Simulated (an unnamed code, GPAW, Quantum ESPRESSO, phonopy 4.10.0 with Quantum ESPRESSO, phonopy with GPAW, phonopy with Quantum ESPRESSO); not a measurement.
# SrTa (Pm-3m): frozen phonons in the unit cell

Is this structure of SrTa (Pm-3m) stable at the zone centre, and do the programs agree?

Calculated with Quantum ESPRESSO 7.5; DFT PBE, scalar-relativistic, plane waves, JTH PAW pseudopotentials (first level).

The structure was built from a prototype and need not be the compound's stable phase.

### Step 1. Starting point

The structure is cubic, space group Pm-3m (No. 221). Conventional cell: a = 4.108 Å, b = 4.108 Å, c = 4.108 Å, α = 90.00°, β = 90.00°, γ = 90.00°. Sr has 8 Ta at 3.56 Å nearest. Nearest to Ta lie 8 Sr at 3.56 Å. Farther neighbours are not listed.

Structure file:

```cif
data_structure
_symmetry_space_group_name_H-M 'P 1'
_symmetry_Int_Tables_number 1
_cell_length_a 4.1085
_cell_length_b 4.1085
_cell_length_c 4.1085
_cell_angle_alpha 90.000
_cell_angle_beta 90.000
_cell_angle_gamma 90.000
_cell_volume 69.35
loop_
_atom_site_label
_atom_site_type_symbol
_atom_site_fract_x
_atom_site_fract_y
_atom_site_fract_z
_atom_site_occupancy
Sr1 Sr 0.00000 0.00000 0.00000 1
Ta2 Ta 0.50000 0.50000 0.50000 1
```

### Step 2. A first look

A cheap run with smearing and empty bands tells whether the crystal has a gap, which sets the smearing width and the k meshes later on.

This step: DFT PBE, scalar-relativistic, plane waves, PAW; PAW set soft_1 (unnamed code).

Contents of input.yaml:

```yaml
crystal:
  lattice:
    - [4.10848925, 0.0, 0.0]
    - [0.0, 4.10848925, 0.0]
    - [0.0, 0.0, 4.10848925]
  atoms:
    - { symbol: Sr, position: [0.0, 0.0, 0.0] }
    - { symbol: Ta, position: [0.5, 0.5, 0.5] }
kpoints:
  mp_grid: { grid: [4, 4, 4] }
hamiltonian:
  xc: pbe
  pseudopotentials: { kind: paw, paw: { folder: soft_1 } }
scf:
  occupations: { method: gaussian, width: 0.1 }
output:
  forces: true
  stress: true
  eigenvalues: true
```

The run is started by

```
$ dft run input.yaml --threads 4 --pin off --max-ram 9216MiB --backend cpu --events-out ev --progress --plain --runs-dir out
```

Numbers of over 12 decimals in the logs are rounded to 6 here.

Output:

```text
Engine: dft, x86_64-unknown-linux-gnu
Pseudopotentials: kind: paw
Pseudopotential: Sr, paw, valence charge 10, recommended cutoff 420 eV (normal), soft_1/Sr.paw
Pseudopotential: Ta, paw, valence charge 13, recommended cutoff 420 eV (normal), soft_1/Ta.paw
Functional definition: PBE
  parameter kappa = 0.804
  parameter beta = 0.066725
  exchange = pbe_x(kappa = kappa, mu = beta*pi^2/3)
  correlation = pbe_c(beta = beta)
Crystal: 2 atoms, lattice volume = 69.350 Å³
Basis set: ecut = 420 eV, 1357 PW (Γ), exchange–correlation on 60×60×60 points (8 copies of the dense FFT grid, shifted against one another)
Bands: 16, of which v1, the nominal top of the filled ones, is band 12 counted from 1 (11 counted from 0)
Symmetry: 48 space group operations
Space group: Pm-3m (ITA 221), of the structure as read, at distance tolerance 4.1e-5 Å
k-points: 10 of 64
Non-local potential: Sr, projectors of the file, l = 0: 3, l = 1: 2, l = 2: 2
[...]
E_aug_tail   = 0.000072  (compensation charges beyond the density's cutoff)
  E_ewald      = -1702.895935
  E_smearing   = -0.018977  (= −TS)
  E_closure    = -0.000000  (closes the sum)
  Σ components = -13473.821001   (vs F -13473.821001, Δ=0.00e0)
--- Forces (eV/Å), atoms counted from 1 ---
  atom   1  Sr    -0.00000000    -0.00000000     0.00000000
  atom   2  Ta     0.00000000    -0.00000000     0.00000000
  max |Σ_I F_I| component: 1.05e-29 eV/Å
--- Stress (GPa, compression-positive) ---
       -6.878470       0.000000       0.000000
        0.000000      -6.878470       0.000000
        0.000000       0.000000      -6.878470
  P = ⅓ Tr σ = -6.8785 GPa (-68.785 kbar)
--- Band table (eV; the first three rows and the last of 10) ---
  k-point 0: bands = [... 8 lower, 3.5290, 7.1539, 7.1539, 9.2346, 9.2346, 9.2346, 12.4036, 12.4036]
  k-point 1: bands = [... 8 lower, 4.2653, 7.3953, 7.4634, 9.0506, 9.0506, 9.3760, 11.1405, 11.5522]
  k-point 2: bands = [... 8 lower, 5.6108, 6.8727, 7.8948, 8.8896, 8.8896, 9.5346, 10.0657, 10.6698]
  k-point 9: bands = [... 8 lower, 7.9926, 7.9926, 7.9926, 8.7237, 8.7237, 8.7237, 9.8150, 10.2362]
[key lines of the parts left out:]
SCF converged after 8 iterations
Free energy (F): -13473.821001 eV
Fermi energy:    8.397625 eV
```

The job ended after 0.46 s (4 threads of Intel Xeon at 2.70GHz, shared host; peak memory 0.33 GiB; 1.1 s of CPU time).

Worked out from the results:

* pressure: -6.878 GPa
* volume per atom: 34.67 Å³
* gap on the k-mesh: 0 eV

No gap opens on this mesh, so smearing is kept; the start stands at -6.9 GPa.

### Step 3. Relaxing the cell, Quantum ESPRESSO PBE

A level has its own equilibrium cell, which is sought here; levels that aren't relaxed below take the first one's cell. Plane waves with JTH PAW potentials: the basis doesn't move with the atoms and converges with the cutoff.

This step: DFT PBE, scalar-relativistic, plane waves, JTH PAW pseudopotentials (Quantum ESPRESSO 7.5).

Contents of relax.py:

```python
import os
import numpy as np
from ase.io import read, write
from ase.calculators.espresso import Espresso, EspressoProfile
from ase.constraints import FixSymmetry
from ase.optimize import BFGS
from ase.filters import FrechetCellFilter

def calculator(label):
    return Espresso(profile=EspressoProfile(command='mpirun -n 4 pw.x -nk 4', pseudo_dir=os.path.abspath('pseudo')), directory=label,
                    pseudopotentials={'Sr': 'Sr.upf', 'Ta': 'Ta.upf'}, kpts=(10, 10, 10),
                    input_data=dict(ecutwfc=54.0, ecutrho=270.0, occupations='smearing', smearing='fd', degauss=0.00735, conv_thr=1e-10,
                                    mixing_beta=0.7, electron_maxstep=200, tprnfor=True, tstress=True, disk_io='none'))

atoms = read('POSCAR')
atoms.set_constraint(FixSymmetry(atoms, symprec=1e-3))
atoms.calc = calculator('relax')
opt = BFGS(FrechetCellFilter(atoms), trajectory='relax.traj')
if not opt.run(fmax=0.002, steps=80):
    raise RuntimeError('relaxation not converged')
print('cell', atoms.cell.cellpar().round(4), 'volume per atom', round(atoms.get_volume() / len(atoms), 4))
```

Contents of POSCAR:

```
Sr Ta
 1.0000000000000000
     4.1084892499999999    0.0000000000000000    0.0000000000000000
     0.0000000000000000    4.1084892499999999    0.0000000000000000
     0.0000000000000000    0.0000000000000000    4.1084892499999999
 Sr  Ta 
   1   1
Direct
  0.0000000000000000  0.0000000000000000  0.0000000000000000
  0.5000000000000000  0.5000000000000000  0.5000000000000000
```

The run is started by

```
$ python relax.py
```

Output:

```text
[clock times left out]
Step          Energy          fmax
BFGS:    0   -13430.452578        1.381954
BFGS:    1   -13430.529296        1.225631
BFGS:    2   -13430.757718        0.313922
BFGS:    3   -13430.771158        0.044550
BFGS:    4   -13430.771287        0.001660
cell [ 3.8176  3.8176  3.8176 90.     90.     90.    ] volume per atom 27.818
```

Relaxation path:

```
step  energy less that of the first step (eV)  volume (Å³)
   1                                   0.0000        69.35
   2                                  -0.0767        67.33
   3                                  -0.3051        53.38
   4                                  -0.3186        55.96
   5                                  -0.3187        55.64
```

```
conventional cell, symmetrised  before  after   change
                         a (Å)   4.108  3.818   -7.1 %
                         b (Å)   4.108  3.818   -7.1 %
                         c (Å)   4.108  3.818   -7.1 %
              volume (Å³/atom)   34.67  27.82  -19.8 %
```

Final coordinates:

```
CELL_PARAMETERS angstrom
3.81756 0.00000 0.00000
0.00000 3.81756 0.00000
0.00000 0.00000 3.81756
ATOMIC_POSITIONS crystal
Sr 0.00000 0.00000 0.00000
Ta 0.50000 0.50000 0.50000
```

Worked out from the results:

```yaml
volume_per_atom: 27.82 Å³
```

The cutoff is raised for this step, since the stress converges more slowly than the forces and a low one would shrink the cell.

### Step 4. Forces on displaced atoms, Quantum ESPRESSO PBE (own cell)

At the zone centre all cells move alike, so single atoms of the unit cell are moved, by 0.01 Å along the few directions that symmetry leaves unlike.

Contents of forces.py:

```python
import os
import numpy as np
from ase.io import read, write
from ase.calculators.espresso import Espresso, EspressoProfile
from glob import glob

def calculator(label):
    return Espresso(profile=EspressoProfile(command='mpirun -n 4 pw.x -nk 4', pseudo_dir=os.path.abspath('pseudo')), directory=label,
                    pseudopotentials={'Sr': 'Sr.upf', 'Ta': 'Ta.upf'}, kpts=(10, 10, 10),
                    input_data=dict(ecutwfc=40.0, ecutrho=200.0, occupations='smearing', smearing='fd', degauss=0.00735, conv_thr=1e-10,
                                    mixing_beta=0.7, electron_maxstep=200, tprnfor=True, tstress=False, disk_io='none'))

forces = []
for name in sorted(glob('POSCAR-*')):
    atoms = read(name, format='vasp')
    atoms.calc = calculator(name.replace('POSCAR', 'disp'))
    forces.append(atoms.get_forces())
    print(name, 'energy', round(atoms.get_potential_energy(), 6), 'eV  largest force', round(float(abs(forces[-1]).max()), 5), 'eV/A', flush=True)
np.save('forces.npy', np.array(forces))
```

Contents of POSCAR:

```
Sr Ta
 1.0000000000000000
     3.8175564000000008    0.0000000000000000    0.0000000000000000
     0.0000000000000000    3.8175564000000008    0.0000000000000000
     0.0000000000000000    0.0000000000000000    3.8175564000000008
 Sr  Ta 
   1   1
Direct
  0.0000000000000000  0.0000000000000000  0.0000000000000000
  0.5000000000000000  0.5000000000000000  0.5000000000000000
```

Contents of displace.py:

```python
import phonopy
from phonopy.interface.calculator import read_crystal_structure, write_supercells_with_displacements

cell, info = read_crystal_structure('POSCAR', interface_mode='vasp')
ph = phonopy.Phonopy(cell, supercell_matrix=[1, 1, 1], primitive_matrix='P')
ph.generate_displacements(distance=0.01)
write_supercells_with_displacements('vasp', ph.supercell, ph.supercells_with_displacements)
ph.save('phonopy_disp.yaml')
print(len(ph.supercells_with_displacements), 'displaced supercells of', len(ph.supercell), 'atoms')
```

The run is started by

```
$ python displace.py
$ python forces.py
```

Output:

```text
POSCAR-001 energy -13430.749407 eV  largest force 0.04503 eV/A
POSCAR-002 energy -13430.749407 eV  largest force 0.04474 eV/A
```

The largest force component is 0.045 eV/Å. The forces are taken at 40 Ry, well under the cutoff of the relaxation, so they carry a larger basis error.

### Step 5. From forces to phonons, Quantum ESPRESSO PBE (own cell)

Forces over shifts give the constants, symmetry fills in the rest, and the drift of the forces is removed so that the acoustic modes vanish at Γ.

Contents of phonons.py:

```python
import numpy as np
import phonopy

ph = phonopy.load('phonopy_disp.yaml', produce_fc=False, is_nac=False)
f = np.load('forces.npy')
ph.forces = f - f.mean(axis=1, keepdims=True)
ph.produce_force_constants()
ph.symmetrize_force_constants()
ph.run_qpoints([[0, 0, 0]])
print('THz', np.round(ph.qpoints.frequencies[0], 3))
ph.set_irreps([0, 0, 0], degeneracy_tolerance=0.05)
ph.show_irreps()
```

The run is started by

```
$ python phonons.py
```

Output:

```text
THz [0.    0.    0.    4.311 4.311 4.311]

-------------------------------
  Irreducible representations
-------------------------------
q-point: [0. 0. 0.]
Point group: m-3m
Point group at q-point: m-3m

Original rotation matrices:

     1         2         3         4         5         6
 --------  --------  --------  --------  --------  --------
  1  0  0  -1  0  0   0 -1  0   0  1  0  -1  0  0   1  0  0
  0  1  0   0 -1  0   1  0  0  -1  0  0   0 -1  0   0  1  0
  0  0  1   0  0 -1   0  0  1   0  0 -1   0  0  1   0  0 -1

     7         8         9        10        11        12
 --------  --------  --------  --------  --------  --------
  0  1  0   0 -1  0   1  0  0  -1  0  0   0 -1  0   0  1  0
 -1  0  0   1  0  0   0 -1  0   0  1  0  -1  0  0   1  0  0
  0  0  1   0  0 -1   0  0 -1   0  0  1   0  0 -1   0  0  1

    13        14        15        16        17        18
 --------  --------  --------  --------  --------  --------
 -1  0  0   1  0  0   0  1  0   0 -1  0   0  0  1   0  0 -1
  0  1  0   0 -1  0   1  0  0  -1  0  0   1  0  0  -1  0  0
  0  0 -1   0  0  1   0  0 -1   0  0  1   0  1  0   0 -1  0

    19        20        21        22        23        24
 --------  --------  --------  --------  --------  --------
  0  0  1   0  0 -1   0  0  1   0  0 -1   0  0  1   0  0 -1
  0 -1  0   0  1  0  -1  0  0   1  0  0   0  1  0   0 -1  0
  1  0  0  -1  0  0   0 -1  0   0  1  0  -1  0  0   1  0  0

    25        26        27        28        29        30
 --------  --------  --------  --------  --------  --------
  0  0 -1   0  0  1   0  0 -1   0  0  1   0  0 -1   0  0  1
  1  0  0  -1  0  0   0 -1  0   0  1  0  -1  0  0   1  0  0
  0 -1  0   0  1  0  -1  0  0   1  0  0   0  1  0   0 -1  0

    31        32        33        34        35        36
 --------  --------  --------  --------  --------  --------
  0  0 -1   0  0  1   0  1  0   0 -1  0   1  0  0  -1  0  0
[...]
37        38        39        40        41        42
 --------  --------  --------  --------  --------  --------
[...]
43        44        45        46        47        48
 --------  --------  --------  --------  --------  --------
[...]
Transformation matrix:

 1.000  0.000  0.000
 0.000  1.000  0.000
 0.000  0.000  1.000

Rotation matrices after transformation matrix:

     E         i        C4        S4       C4^2       sgh
 --------  --------  --------  --------  --------  --------
[...]
C4        S4       C4^2       sgh       C2        sgd
 --------  --------  --------  --------  --------  --------
[...]
C4^2       sgh       C2        sgd       C3        S6
 --------  --------  --------  --------  --------  --------
[...]
C2        sgd       C3        S6        C4        S4
 --------  --------  --------  --------  --------  --------
[...]
C3        S6        C2        sgd       C3        S6
 --------  --------  --------  --------  --------  --------
[...]
C4        S4        C3        S6        C4        S4
 --------  --------  --------  --------  --------  --------
[...]
0  1  0   0 -1  0   0  0  1   0  0 -1   0  0  1   0  0 -1
  1  0  0  -1  0  0   1  0  0  -1  0  0   0 -1  0   0  1  0

    C3        S6        C2        sgd       C3        S6
 --------  --------  --------  --------  --------  --------
  0 -1  0   0  1  0  -1  0  0   1  0  0   0 -1  0   0  1  0
  0  0  1   0  0 -1   0  0  1   0  0 -1   0  0 -1   0  0  1
 -1  0  0   1  0  0   0  1  0   0 -1  0   1  0  0  -1  0  0

    C2        sgd       C3        S6        C4        S4
 --------  --------  --------  --------  --------  --------
 -1  0  0   1  0  0   0  1  0   0 -1  0   1  0  0  -1  0  0
  0  0 -1   0  0  1   0  0 -1   0  0  1   0  0 -1   0  0  1
  0 -1  0   0  1  0  -1  0  0   1  0  0   0  1  0   0 -1  0

Character table:

  1 (  -0.000): T1u
    ( 3,   0.0) ( 3, 180.0) ( 1,   0.0) ( 1, 180.0) ( 1, 180.0) ( 1,   0.0)
    ( 1,   0.0) ( 1, 180.0) ( 1, 180.0) ( 1,   0.0) ( 1, 180.0) ( 1,   0.0)
    ( 1, 180.0) ( 1,   0.0) ( 1, 180.0) ( 1,   0.0) ( 0,   0.0) ( 0,   0.0)
    ( 1, 180.0) ( 1,   0.0) ( 0,   0.0) ( 0,   0.0) ( 1,   0.0) ( 1, 180.0)
    ( 0,   0.0) ( 0,   0.0) ( 1, 180.0) ( 1,   0.0) ( 0,   0.0) ( 0,   0.0)
    ( 1,   0.0) ( 1, 180.0) ( 0,   0.0) ( 0,   0.0) ( 1,   0.0) ( 1, 180.0)
    ( 0,   0.0) ( 0,   0.0) ( 1, 180.0) ( 1,   0.0) ( 0,   0.0) ( 0,   0.0)
    ( 1, 180.0) ( 1,   0.0) ( 0,   0.0) ( 0,   0.0) ( 1,   0.0) ( 1, 180.0)

  4 (   4.311): T1u
    ( 3,   0.0) ( 3, 180.0) ( 1,   0.0) ( 1, 180.0) ( 1, 180.0) ( 1,   0.0)
    ( 1,   0.0) ( 1, 180.0) ( 1, 180.0) ( 1,   0.0) ( 1, 180.0) ( 1,   0.0)
    ( 1, 180.0) ( 1,   0.0) ( 1, 180.0) ( 1,   0.0) ( 0,   0.0) ( 0,   0.0)
    ( 1, 180.0) ( 1,   0.0) ( 0,   0.0) ( 0,   0.0) ( 1,   0.0) ( 1, 180.0)
    ( 0,   0.0) ( 0,   0.0) ( 1, 180.0) ( 1,   0.0) ( 0,   0.0) ( 0,   0.0)
    ( 1,   0.0) ( 1, 180.0) ( 0,   0.0) ( 0,   0.0) ( 1,   0.0) ( 1, 180.0)
    ( 0,   0.0) ( 0,   0.0) ( 1, 180.0) ( 1,   0.0) ( 0,   0.0) ( 0,   0.0)
    ( 1, 180.0) ( 1,   0.0) ( 0,   0.0) ( 0,   0.0) ( 1,   0.0) ( 1, 180.0)
```

Numbers from this step:

- highest optical zone-centre mode (no LO-TO term): 143.8 cm⁻¹
- lowest optical zone-centre mode: 143.8 cm⁻¹

No LO-TO term; unit eigenvectors of the mass-weighted matrix. Modes at Γ, with each element's share of the kinetic energy:

```
mode  frequency (cm⁻¹)  symmetry  Sr %  Ta %
   1               0.0       T1u    33    67
   2               0.0       T1u    33    67
   3               0.0       T1u    33    67
   4             143.8       T1u    67    33
   5             143.8       T1u    67    33
   6             143.8       T1u    67    33
```

Displacements in mode 5 (143.8 cm⁻¹), the largest set to 1:
```
Sr1  0.00  0.00  1.00
Ta2  0.00  0.00 -0.48
```

The lowest optical mode at Γ lies at 144 cm⁻¹.

### Step 6. Displaced cells, GPAW PBE

Plane waves don't move with the atoms and converge with the cutoff; the PAW setups add fixed atomic parts.

This step: DFT PBE, scalar-relativistic, plane waves, GPAW PAW setups (GPAW 26.7.0).

Contents of forces.py:

```python
import os
import numpy as np
from ase.io import read, write
from gpaw import GPAW, PW, FermiDirac
from glob import glob
from ase.parallel import parprint, world

def calculator(label):
    return GPAW(mode=PW(500), xc='PBE', kpts={'size': (12, 12, 12), 'gamma': True}, occupations=FermiDirac(0.1),
                convergence={'forces': 1e-4, 'density': 1e-7}, maxiter=200, txt=label + '.txt')

forces = []
for name in sorted(glob('POSCAR-*')):
    atoms = read(name, format='vasp')
    atoms.calc = calculator(name.replace('POSCAR', 'disp'))
    forces.append(atoms.get_forces())
    parprint(name, 'energy', round(atoms.get_potential_energy(), 6), 'eV  largest force', round(float(abs(forces[-1]).max()), 5), 'eV/A', flush=True)
if world.rank == 0:
    np.save('forces.npy', np.array(forces))
```

POSCAR is that of step 4.

displace.py is that of step 4.

The run is started by

```
$ python displace.py
$ mpirun -n 4 gpaw python forces.py
```

Output:

```text
POSCAR-001 energy -8.101821 eV  largest force 0.04611 eV/A
POSCAR-002 energy -8.101821 eV  largest force 0.04611 eV/A
```

Numbers from this step:

```yaml
net_force_left_over_by_displaced_cell: 0, 0 eV/Å
```

The largest force component is 0.046 eV/Å.

(Part 1 of 2 ends here.)

[Host names and launcher messages were left out of these logs when they were recorded.]

[Logs are printed without paths, hosts, clocks, repeated set-up lines and the standing remarks that a program may print on its own settings, such as how far it seeks lower states.]

[Hosts, paths, dates, database ids (printed as entryN), source tags and the programs' standing remarks are cut or masked in the printed files.]
